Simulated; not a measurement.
# Rb3Sb (model cell, started as anti-ReO3 type), mode at q = (-0.5, -0.5, -0.5) of 12.0i cm⁻¹, pattern of space group no. 140: energy from the parent against largest atomic shift, fitted and tested on a withheld row

System: Rb3Sb (model cell, started as anti-ReO3 type), mode at q = (-0.5, -0.5, -0.5) of 12.0i cm⁻¹, pattern of space group no. 140, 2 Sb and 6 Rb in the cell. Cell as run: a = 10.055, b = 10.055, c = 10.055 Å, angles 90.0, 60.0, 60.0°, 8 atoms. From the study “What Rb3Sb (model cell, started as anti-ReO3 type) distorts into”.

Method: DFT PBEsol, scalar-relativistic, plane waves, PAW; PAW set soft_1. Settings shared by all rows: cutoff 420 eV, 6×6×6 k-mesh, Methfessel-Paxton occupations, smearing width 0.2 eV. Of the 4 patterns followed to their end from this parent, this one ends 25.1 meV/atom above the lowest, R-3c. Another end point lies within 1 meV/atom; how such a difference moves with mesh and cutoff was not tested. Each path keeps the symmetry of its pattern, so a lower phase may lie along a pattern not tried. Spin-orbit coupling is left out, which can matter for the heavy elements here. A phonon run warned that its eigensolver left some bands unconverged in a pass. The starting cell was built on a prototype and not taken from a measurement, so the phase need not exist.

The table, with one value held back:

```csv
largest atomic shift (Å),energy from the parent (meV/atom)
0,0.000
0.04,-0.018
0.08,-0.070
0.14,-0.209
0.22,?
0.32,-0.897
0.45,-1.319
0.6,-1.112
```

**Question.** Choose a law, fit it, and give the withheld energy from the parent (largest atomic shift = 0.22 Å).

**Law.** Measured from the parent, where it is zero, the energy is expanded in even powers of the amplitude, as for a mode whose two signs are alike. In symbols, E = c2 u² + c4 u⁴ + c6 u⁶, with energy from the parent in meV/atom.

**Fit.** Least squares on 6 rows gives c2 = -11.1142, c4 = 23.2676 and c6 = -2.70887.

```csv
largest atomic shift (Å),computed,fit,computed − fit
0.04,-0.018,-0.0177,-0.0003
0.08,-0.070,-0.0702,0.0002
0.14,-0.209,-0.2089,-0.0001
0.32,-0.897,-0.8970,0.0000
0.45,-1.319,-1.3190,0.0000
0.6,-1.112,-1.1120,0.0000
```

The quadratic term is negative, so the parent is unstable along this mode; the fit's minimum lies at u = 0.5 Å, 1.37 meV/atom down.

**Prediction.** At largest atomic shift = 0.22 Å the law predicts -0.4837 meV/atom. The computed value is -0.484 meV/atom, within one unit of its last digit of the prediction. The row lies between fitted rows, so this is an interpolation. The miss is of the size of the rounding of the printed values.

Wall times in the study that this comes from, which may hold more runs than are used here (PBEsol, Rb3Sb, cutoff 420 eV), all on 4 threads of Arm Neoverse V1, shared host:

| run | atoms | k-mesh | q-mesh | runs | wall time |
| --- | --- | --- | --- | --- | --- |
| SCF | 4 | 4×4×4 | – | 1 | 1.8 s |
| cell relaxation | 4 | 6×6×6 | – | 3 | 7.1 to 17 s each |
| DFPT phonons | 4 | 6×6×6 | – | 1 | 66 s |
| DFPT phonons | 4 | 6×6×6 | 2×2×2 | 1 | 5.2 min |
| SCF | 8 | 6×6×6 | – | 8 | 13 to 22 s each |

[Logs are printed without paths, hosts, clocks, repeated set-up lines and the standing remarks that a program may print on its own settings, such as how far it seeks lower states.]

[Hosts, paths, dates, database ids (printed as entryN), source tags and the programs' standing remarks are cut or masked in the printed files.]
